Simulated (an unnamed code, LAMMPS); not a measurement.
# Amorphous P2O5 (63 atoms): a short ab initio trajectory, part 2 of 2

Wanted: a short trajectory of amorphous P2O5 (63 atoms) with its pair distributions.

unnamed code; Kohn-Sham DFT, PBE, PAW (set soft_2), plane waves.

The cell: 18 P and 45 O. The quench rate of 10 K/ps is orders of magnitude faster than experiment. The starting topology of bonds comes from the classical model. The Brillouin zone is sampled at Γ only, in a cell whose shortest periodic width is 9 Å.

So far. Step 3 (Dynamics started at 300 K): Mean square displacement from the first frame to the last: P 0.15 Å², O 0.32 Å².

### 3. Dynamics started at 300 K (continued)

Mean square displacement against time lag:

| time lag (fs) | O (Å²) | P (Å²) |
| --- | --- | --- |
| 1.0 | 8.5e-5 | 5.9e-5 |
| 5.0 | 0.00207 | 0.00144 |
| 9.0 | 0.00630 | 0.00437 |
| 13.0 | 0.0120 | 0.00827 |
| 21.0 | 0.0247 | 0.0167 |
| 25.0 | 0.0309 | 0.0205 |
| 29.0 | 0.0367 | 0.0237 |
| 34.0 | 0.0436 | 0.0267 |
| 38.0 | 0.0488 | 0.0282 |
| 42.0 | 0.0536 | 0.0293 |
| 46.0 | 0.0581 | 0.0302 |
| 54.0 | 0.0676 | 0.0332 |
| 58.0 | 0.0733 | 0.0357 |
| 62.0 | 0.0797 | 0.0388 |
| 67.0 | 0.0890 | 0.0437 |
| 71.0 | 0.0974 | 0.0482 |
| 75.0 | 0.106 | 0.0532 |
| 79.0 | 0.115 | 0.0586 |
| 87.0 | 0.133 | 0.0693 |
| 91.0 | 0.141 | 0.0741 |
| 95.0 | 0.149 | 0.0787 |
| 100.0 | 0.159 | 0.0841 |

Over the second half of 200 fs the temperature averages 503 K, falling from about 599 to 422 K (means over the first and last quarter of that half). The conserved energy stays within 0.48 meV/atom, peak to peak. From first frame to last O has the largest mean square displacement, 0.32 Å² at the end; the farthest move is 1.02 Å. The mean temperature of 503 K lies well off the 300 K of the input, so the thermostat hasn't yet brought the run to equilibrium. The count of bonds goes from 73 in the first frame to 71 in the last, by one set of cutoffs: 2 pairs passed out of them and 0 came within. The run spans 0.20 ps, too short for its means to be equilibrium values.

### 4. Local order late in the run

The g(r) is a mean over the second half; what follows it is taken at the last frame.

Density 2.53 g/cm³, 13.30 Å³ an atom.

Mean of 14 frames. Pair distribution functions g(r), in bins of 0.2 Å:

```
r (Å)  total   O-O   O-P   P-P
 1.40   1.54  0.00  3.77  0.00
 1.60   3.08  0.00  7.54  0.00
 1.80   0.26  0.00  0.64  0.00
 2.00   0.01  0.00  0.02  0.00
 2.20   0.03  0.04  0.02  0.00
 2.40   0.96  1.88  0.01  0.00
 2.60   1.71  3.33  0.02  0.00
 2.80   0.65  1.06  0.09  0.94
 3.00   0.96  1.01  0.31  3.81
 3.20   0.86  0.86  0.79  1.21
 3.40   0.94  0.87  1.19  0.14
 3.60   1.08  0.68  1.74  0.19
 3.80   1.04  0.58  1.74  0.38
 4.00   1.15  0.67  1.92  0.25
 4.20   0.93  0.87  1.04  0.73
 4.40   0.97  1.11  0.66  1.59
 4.60   1.02  1.19  0.64  1.85
```

Bonds by pair of elements; cutoffs follow the first minimum of g(r), held within bounds set by covalent radii, and pairs that aren't listed don't count as bonded:

```csv
pair A-B,cutoff (Å),bonds,mean length (Å),spread (Å),shortest (Å),B about A,A about B
O-P,2.08,71,1.57,0.081,1.43,1.58,3.94
```

How many atoms have how many bonded neighbours:

```csv
element,mean,1,2,3,4
O,1.58,19,26,0,0
P,3.94,0,0,1,17
```

Bond angles (no mean is given where the spread exceeds 20°):

| angle | count | mean (°) | spread (°) |
| --- | --- | --- | --- |
| O-P-O | 105 | 109 | 9.1 |
| P-O-P | 26 | 140 | 12 |

Oxygen atoms by the number of network formers (Si, P, Ge, B, Al, As, Ga) bound to them:

```
network formers bound to O  O atoms  per cent
                         0        0         0
                         1       19      42.2
                         2       26      57.8
```

Network units: each former by its oxygen neighbours and how many of them bridge to another former:

| former | O neighbours | bridging O | atoms |
| --- | --- | --- | --- |
| P | 3 | 1 | 1 |
| P | 4 | 2 | 2 |
| P | 4 | 3 | 13 |
| P | 4 | 4 | 2 |

Bond length by coordination (bonds to H left out):

```
element  coordination  atoms  mean bond length (Å)
      O             1     19                  1.48
      O             2     26                  1.60
      P             3      1                  1.47
      P             4     17                  1.57
```

Rings of the network by King's shortest-path rule, up to 12 atoms, one path for each pair of neighbours; H, halogens, alkali and alkaline-earth atoms are left out, and the last column divides by all other atoms, bonded or not:

```
ring size (atoms)  rings  per network atom
               12      1             0.016
```

For some of the pairs, g(r) has its first main peak near 2.6 Å (O-O), 1.6 Å (O-P) and 3.0 Å (P-P). Counting bonds as in the table, 58 % of O atoms have 2 and 94 % of P atoms have 4 bonded neighbours. The O-P-O angle averages 109° with a spread of 9°. 58 % of the oxygens bridge two formers (P) and 42 % are non-bridging. The commonest P unit has 4 oxygens, 3 of them shared with other formers (13 of 18 atoms). Bonds at O atoms with 1 neighbour average 1.48 Å, against 1.60 Å at those with 2. All rings counted have 12 atoms.

### 5. Single point at the last frame

The last frame is solved once more, with the analyses that the dynamics left out.

input.yaml

```yaml
crystal:
  lattice:
    - [9.42687, 0.0, 0.0]
    - [0.0, 9.42687, 0.0]
    - [0.0, 0.0, 9.42687]
  atoms:
    - { symbol: P, position: [0.98163, 0.30772, 0.70196] }
    - { symbol: P, position: [0.34115, 0.63965, 0.51875] }
    - { symbol: P, position: [0.73664, 0.7403, 0.018] }
    - { symbol: P, position: [0.66906, 0.03615, 0.35146] }
    - { symbol: P, position: [0.21428, 0.26764, 0.28566] }
    - { symbol: P, position: [0.53922, 0.84723, 0.57416] }
    - { symbol: P, position: [0.44369, 0.41554, 0.14155] }
    - { symbol: P, position: [0.7492, 0.44371, 0.88273] }
    - { symbol: P, position: [0.52449, 0.40542, 0.63405] }
    - { symbol: P, position: [0.39839, 0.11474, 0.01327] }
    - { symbol: P, position: [0.96103, 0.46424, 0.33156] }
    - { symbol: P, position: [0.02036, 0.87463, 0.07154] }
    - { symbol: P, position: [0.96223, 0.94416, 0.37772] }
    - { symbol: P, position: [0.64552, 0.97808, 0.83834] }
    - { symbol: P, position: [0.22263, 0.68438, 0.96261] }
    - { symbol: P, position: [0.01298, 0.67268, 0.55265] }
    - { symbol: P, position: [0.13788, 0.06965, 0.85193] }
    - { symbol: P, position: [0.66678, 0.34789, 0.37552] }
    - { symbol: O, position: [0.95136, 0.91971, 0.20534] }
    - { symbol: O, position: [0.28964, 0.13406, 0.88275] }
    - { symbol: O, position: [0.14484, 0.75468, 0.08658] }
    - { symbol: O, position: [0.46167, 0.54017, 0.05027] }
    - { symbol: O, position: [0.53892, 0.09045, 0.90952] }
    - { symbol: O, position: [0.64282, 0.19124, 0.41996] }
    - { symbol: O, position: [0.54036, 0.94308, 0.71412] }
    - { symbol: O, position: [0.33774, 0.76632, 0.89991] }
    - { symbol: O, position: [0.37986, 0.79451, 0.5889] }
    - { symbol: O, position: [0.13185, 0.22219, 0.15726] }
    - { symbol: O, position: [0.89627, 0.80896, 0.99111] }
    - { symbol: O, position: [0.79236, 0.02723, 0.80585] }
    - { symbol: O, position: [0.40626, 0.53203, 0.63859] }
    - { symbol: O, position: [0.99572, 0.78818, 0.41641] }
    - { symbol: O, position: [0.8072, 0.98497, 0.42503] }
    - { symbol: O, position: [0.57462, 0.39209, 0.24871] }
    - { symbol: O, position: [0.12091, 0.37397, 0.67887] }
    - { symbol: O, position: [0.62307, 0.83858, 0.94139] }
    - { symbol: O, position: [0.019, 0.19667, 0.85427] }
    - { symbol: O, position: [0.65921, 0.04067, 0.19435] }
    - { symbol: O, position: [0.74445, 0.61817, 0.90278] }
    - { symbol: O, position: [0.36866, 0.00824, 0.12307] }
    - { symbol: O, position: [0.64428, 0.73112, 0.58231] }
    - { symbol: O, position: [0.47283, 0.25812, 0.63806] }
    - { symbol: O, position: [0.09271, 0.97965, 0.98582] }
    - { symbol: O, position: [0.64193, 0.44261, 0.5017] }
    - { symbol: O, position: [0.95114, 0.72597, 0.68488] }
    - { symbol: O, position: [0.6137, 0.45173, 0.76528] }
    - { symbol: O, position: [0.81798, 0.36501, 0.33847] }
    - { symbol: O, position: [0.08186, 0.03959, 0.41525] }
    - { symbol: O, position: [0.17649, 0.62567, 0.55475] }
    - { symbol: O, position: [0.15835, 0.55774, 0.91099] }
    - { symbol: O, position: [0.8712, 0.24115, 0.61312] }
    - { symbol: O, position: [0.97177, 0.56244, 0.20829] }
    - { symbol: O, position: [0.55233, 0.95, 0.43334] }
    - { symbol: O, position: [0.43843, 0.27515, 0.04823] }
    - { symbol: O, position: [0.08712, 0.36288, 0.37731] }
    - { symbol: O, position: [0.9326, 0.53929, 0.48217] }
    - { symbol: O, position: [0.88947, 0.4283, 0.79705] }
    - { symbol: O, position: [0.72667, 0.3429, 0.00058] }
    - { symbol: O, position: [0.30189, 0.41073, 0.21713] }
    - { symbol: O, position: [0.13855, 0.97373, 0.72471] }
    - { symbol: O, position: [0.32146, 0.20471, 0.3834] }
    - { symbol: O, position: [0.70368, 0.71617, 0.17021] }
    - { symbol: O, position: [0.3808, 0.6343, 0.36575] }
kpoints:
  mp_grid: { grid: [1, 1, 1] }
hamiltonian:
  xc: pbe
scf:
  occupations: { method: fixed }
output:
  forces: true
  stress: true
  populations: true
  dos:
    method: { smearing: { sigma: 0.15 } }
    de: 0.1
    projected: { site_lists: { O: [O], P: [P] } }
  eigenvalues: true
  write_density: true
  write_potential: true
  volumetric_format: npy
  elf: true
```

Launch:

```sh
$ dft run input.yaml --threads 4 --pin off --max-ram 8192MiB --backend cpu --events-out ev --progress --plain --runs-dir out
```

Numbers of over 12 decimals in the logs are rounded to 6 here.

Log:

```text
[...]
Crystal: 63 atoms, lattice volume = 837.727 Å³
Basis set: ecut = 420 eV, 16375 PW (Γ), exchange–correlation on 128×128×128 points (8 copies of the dense FFT grid, shifted against one another)
Bands: 243, of which v1, the nominal top of the filled ones, is band 180 counted from 1 (179 counted from 0)
Symmetry: 1 space group operations
[...]
k-points: 1
[...]
SCF iter   1: F=—  HF=-39137.334420 eV  |F-HF|=—  |Δ(HF+E_count)|=         —  Δρ=4.60e-3  dr2=2.12e-1  ethr=1.77e-3  ⟨swp⟩=6.0  Hψ=1007  notcnv=0  defer=61
[...]
SCF iter  10: F=-39137.293629 eV  HF=-39137.293629 eV  |F-HF|=4.96e-9  |Δ(HF+E_count)|=   1.95e-8  Δρ=2.08e-6  dr2=3.66e-8  ethr=2.78e-11  ⟨swp⟩=28.0  Hψ=2751  notcnv=0
SCF 1 converged in 10 iterations: F = -39137.293629 eV  dr2 = 3.66e-8
[...]
SCF converged after 10 iterations
Free energy (F): -39137.293629 eV
[...]
Internal energy: -39137.293629 eV  (E = F + TS)
E sigma→0 (E₀):  -39137.293629 eV
Fermi energy:    3.241767 eV
[...]
--- Forces (eV/Å), atoms counted from 1 ---
  atom   1  P      0.54429444    -1.04854934     2.38966130
  atom   2  P      0.18958640     0.35134712    -0.83310826
  atom   3  P     -0.81281898    -1.05776926     1.50034725
  atom   4  P     -2.29466543     0.78744181    -2.62922185
  atom   5  P     -0.60345462     0.12759588    -0.62676368
  atom   6  P      1.55587776    -0.77182372     0.88492824
  atom   7  P     -0.89767861     0.08756570    -1.72827726
  atom   8  P     -0.27568922    -0.00365102    -0.86456535
  atom   9  P     -0.05578874    -0.84253281     1.80068217
  atom  10  P      1.72408227    -0.31539121    -0.88896418
  atom  11  P      1.86866475     0.19368985    -0.85334414
  atom  12  P      0.36612456    -4.30895980    -0.10811641
  atom  13  P      4.43903712     1.68582705     1.03797565
  atom  14  P      0.38191918     1.54272077     1.45856366
[...]
atom  62  O      0.60531467     0.13192130    -1.57604732
  atom  63  O     -0.22738968    -0.25795775     2.04737666
  max |Σ_I F_I| component: 4.50e-5 eV/Å
--- Stress (GPa, compression-positive) ---
       -0.516769       2.291638      -1.071378
        2.291638       1.334894       2.230747
       -1.071375       2.230748       1.037131
  P = ⅓ Tr σ = 0.6184 GPa (6.184 kbar)
--- Band table (eV) ---
[...]
--- Löwdin populations: 63 sites ---
  site symbol       q [e]
     0      P      2.9299
     1      P      2.8703
     2      P      2.8355
[...]
62      O      6.7256
  spilling = 0.018857 (of n_electrons = 360.000000)
```

Wall time 7.4 s (4 threads of Arm Neoverse V2, shared host); peak memory 0.88 GiB; 28 s of CPU time.

The run gave:

| Quantity | Value |
| --- | --- |
| free energy | -39137.2936 eV |
| free energy per atom | -621.2269 eV/atom |
| SCF cycles | 10 |
| pressure | 0.6184 GPa |
| r.m.s. force component | 1.272 eV/Å |
| longest force | 6.311 eV/Å |
| Fermi energy | 3.242 eV |
| gap (highest filled to lowest empty level) | 3.005 eV |
| spilling of the projection | 0.01886 |

Neighbours are counted within 2.08 Å (O-P), the cutoffs taken from the dynamics.

Length of the force by element and coordination:

```
element  coordination  atoms  mean length of the force (eV/Å)  spread  least  most
      O           all     45                             1.60   0.877  0.136  4.96
      O             1     19                             1.53   0.664  0.472  2.69
      O             2     26                             1.66    1.00  0.136  4.96
      P           all     18                             2.56    1.45  0.879  6.31
      P             3      1                             3.95       0   3.95  3.95
      P             4     17                             2.48    1.45  0.879  6.31
```

States in the cell by windows of 1 eV, zero at the Fermi level; the larger projections on atomic orbitals stand beside the total:

```csv
from (eV),to (eV),total,O p,P p,O s
-10,-9,10.5,7.1,2.4,0.4
-9,-8,6.2,4.3,1.5,0.2
-8,-7,11.1,8.3,1.3,1.1
-7,-6,25.1,19.9,2.1,2.1
-6,-5,29.0,23.2,2.1,2.4
-5,-4,37.6,31.7,2.0,2.5
-4,-3,32.7,28.5,1.6,1.7
-3,-2,30.6,27.5,1.7,0.7
-2,-1,36.5,33.6,1.6,0.3
-1,0,16.4,15.3,0.5,0.1
0,1,1.0,1.0,0.0,0.0
1,2,0.0,0.0,0.0,0.0
2,3,1.0,0.2,0.1,0.2
3,4,3.0,0.6,0.5,0.5
4,5,11.8,2.7,2.7,1.6
```

With fixed occupations the program's Fermi level is the highest filled level; weight inside the gap is the broadening of levels at its edges.

Between -26 and -10 eV lie 123 more states.

The levels nearest the highest filled one (over half full), pooled over k-points and spins:

| level less the highest filled one (eV) | occupation |
| --- | --- |
| -0.728 | 2 |
| -0.515 | 2 |
| -0.495 | 2 |
| -0.364 | 2 |
| -0.272 | 2 |
| 0 | 2 |
| 3.00 | 0 |
| 3.62 | 0 |
| 4.35 | 0 |
| 4.42 | 0 |
| 4.55 | 0 |
| 4.67 | 0 |

ELF in the bc plane at fractional x = 0.659, with atoms of P and O within 0.2 Å of it. It is the smooth field of the valence electrons, not physical close to the nuclei.

Ten even steps from '_' (0.00) to '@' (0.87), each cell a mean:
```
..::::::____--##@@%%%%**--..::==++++--++@@%%%%%%**::
==----::..__..++******++--::==##%%**::==%%####%%##==
::==--....____..::----==--::--##%%**::::##%%%%%%**..
__----..__________::++####--..--**++..__--******::__
::++--..________..==%%@@@@##::__..::______..::--::__
====--..________..**%%%%%%@@++..____________..--====
::....__________..==##%%@@%%++______::--..____::----
..________________::==****++::__..++%%%%**::....::::
__________________........______==@@@@@@%%**--......
__________________::==**++::____**@@%%**%%%%++::..__
______..::::____..++%%@@@@%%--__++@@@@##%%%%++::..__
..__..++%%%%++..::##%%**%%@@**__::%%@@@@%%++::......
--..--##@@@@@@++--##@@##%%@@**____==****==..__..----
==::++%%##++%%%%::==%%%%%%##==______::::______::==++
..__**@@%%##@@%%..__..==--::________________..::==++
____::**####%%**..__::--..____________________..--::
++==++--::::----==****++--..______::----..____..==**
@@%%%%++..____::++######++..____==##%%%%**::__..++%%
##++%%%%==____..==##%%##++..__::##@@@@@@@@++__..**%%
%%**@@@@++______..--====::____::##@@@@@@@@**..__**@@
@@@@@@%%--____________________::**%%@@@@%%++..__--%%
####**--______::====::..________--##%%%%**::______--
____________::##@@@@##==..______..==**++------::____
____________==%%@@@@%%**::____..::------##%%%%##--__
```
Columns run along b (9.4 Å), rows up along c (9.4 Å). Atoms in or near the plane, at fractional coordinates: P at (0.04, 0.35), P at (0.98, 0.84), P at (0.35, 0.38), O at (0.19, 0.42), O at (0.04, 0.19), O at (0.73, 0.58), O at (0.44, 0.50).

Valence density in the bc plane at fractional x = 0.659, with atoms of P and O within 0.2 Å of it. It is the smooth field of the valence electrons, not physical close to the nuclei.

Ten steps, logarithmic in the rise over the least value, from '_' (0.0 e/Å³) to '@' (6.5 e/Å³), each cell a mean:
```
::::::..____..==++**++==::::::----====++##%%%%**==::
==----::..__..::========------==++==--==##%%%%##++==
====--::..____..::--======----==++==----++**##**++==
--==--::..______..--==++++==------::....::--==++==::
====--..________..--**####++--::....____....::======
==--::..________..--**%%%%**--..__________..::--====
--::..__________..--++####++::..____..........::----
....____________..::--====--..__..::--==--::::::::::
________________..::::--::..____::++##%%**==--::::..
________________..::======::....--**@@@@%%++--::....
________........::==**%%##++::..--**%%@@##++--::....
......::====--::--++%%@@@@**--....==++**++--::::::::
------++##%%**====**%%@@%%**--..__..::--::::::::----
++==++##@@@@%%**++++******--..______________..--==++
==--++##%%@@%%**==::====--..________________..::==++
--::==++****++++==--====::..__________________::--==
++++++==--------==++++==::..________....______..--==
####**==::....::==++++==--..____..::----::..__..--++
@@@@%%++::____..--==++==::..__..::++****==::....--**
@@@@%%++::______..::--::..____..--**%%%%**--....--**
####**--..______........______..--**####++--....::==
------..______..::::::..______..::==++++==--......::
....________..--==++==::..____..::--========--::..__
....________::==****++--::......::--====++****==::..
```
Columns run along b (9.4 Å), rows up along c (9.4 Å). Atoms in or near the plane, at fractional coordinates: P at (0.04, 0.35), P at (0.98, 0.84), P at (0.35, 0.38), O at (0.19, 0.42), O at (0.04, 0.19), O at (0.73, 0.58), O at (0.44, 0.50).

The surroundings of P15, which has 3 bonded neighbours where the commonest count for P is 4, nearest first, numbered as they follow in the input and with coordinates relative to it.

```
atom      x      y      z  distance (Å)  bonds     Fx     Fy  Fz (eV/Å)
 P15   0.00   0.00   0.00          0.00      3   3.10  -0.21      -2.44
 O50  -0.61  -1.19  -0.49          1.42      1  -1.33  -2.32      -0.37
 O26   1.09   0.77  -0.59          1.46      1   0.19   0.78       0.11
 O21  -0.73   0.66   1.17          1.53      2  -2.89   2.55       3.11
 O22   2.25  -1.36   0.83          2.76      1   0.34   0.16       0.28
 P12  -1.91   1.79   1.03          2.81      4   0.37  -4.31      -0.11
 O43  -1.22   2.78   0.22          3.05      2   0.83   2.25       0.30
 O29  -3.08   1.17   0.27          3.30      2  -0.74  -0.46      -1.16
 O52  -2.36  -1.15   2.32          3.50      1  -0.34  -1.55       1.34
 O59   0.75  -2.58   2.40          3.60      2  -0.79   0.53       1.17
```

The column of bonds counts only the pairs O-P within 2.08 Å; other neighbours, such as metal atoms beside each other in a compound, aren't counted, and periodic images can show an atom twice.

### 6. Outcome

| Item | Value |
| --- | --- |
| mean temperature, second half | 503.1 K |
| temperature swing, second half | 89.55 K |
| slope of the conserved energy against time, by least squares | -1.102 meV/atom/ps |
| free energy per atom | -621.2269 eV/atom |
| pressure | 0.6184 GPa |
| r.m.s. force component | 1.272 eV/Å |
| gap (highest filled to lowest empty level) | 3.005 eV |
| wall time of the 2 DFT runs | 8.4 min |

Over the second half of 200 fs the temperature averages 503 K, falling from about 599 to 422 K (means over the first and last quarter of that half). The conserved energy stays within 0.48 meV/atom, peak to peak. The mean temperature of 503 K lies well off the 300 K of the input, so the thermostat hasn't yet brought the run to equilibrium. The count of bonds goes from 73 in the first frame to 71 in the last, by one set of cutoffs: 2 pairs passed out of them and 0 came within. The run spans 0.20 ps, too short for its means to be equilibrium values. Counting bonds as in the table, 58 % of O atoms have 2 and 94 % of P atoms have 4 bonded neighbours. 58 % of the oxygens bridge two formers (P) and 42 % are non-bridging.

Between filled and empty levels lie 3.00 eV (at Γ alone); a semilocal functional tends to put such gaps too low. In a disordered cell it changes from sample to sample, and tail or defect levels can set it.

**Limits.** The network of bonds at the start is that of the classical potential that made the cell; in DFT 2 of its 73 bonded pairs passed out of the cutoffs and 0 came within them. The pressure of a single frame lacks the kinetic term, about 0.52 GPa here.

[Logs are printed without paths, hosts, clocks, repeated set-up lines and the standing remarks that a program may print on its own settings, such as how far it seeks lower states.]

[Hosts, paths, dates, database ids (printed as entryN), source tags and the programs' standing remarks are cut or masked in the printed files.]
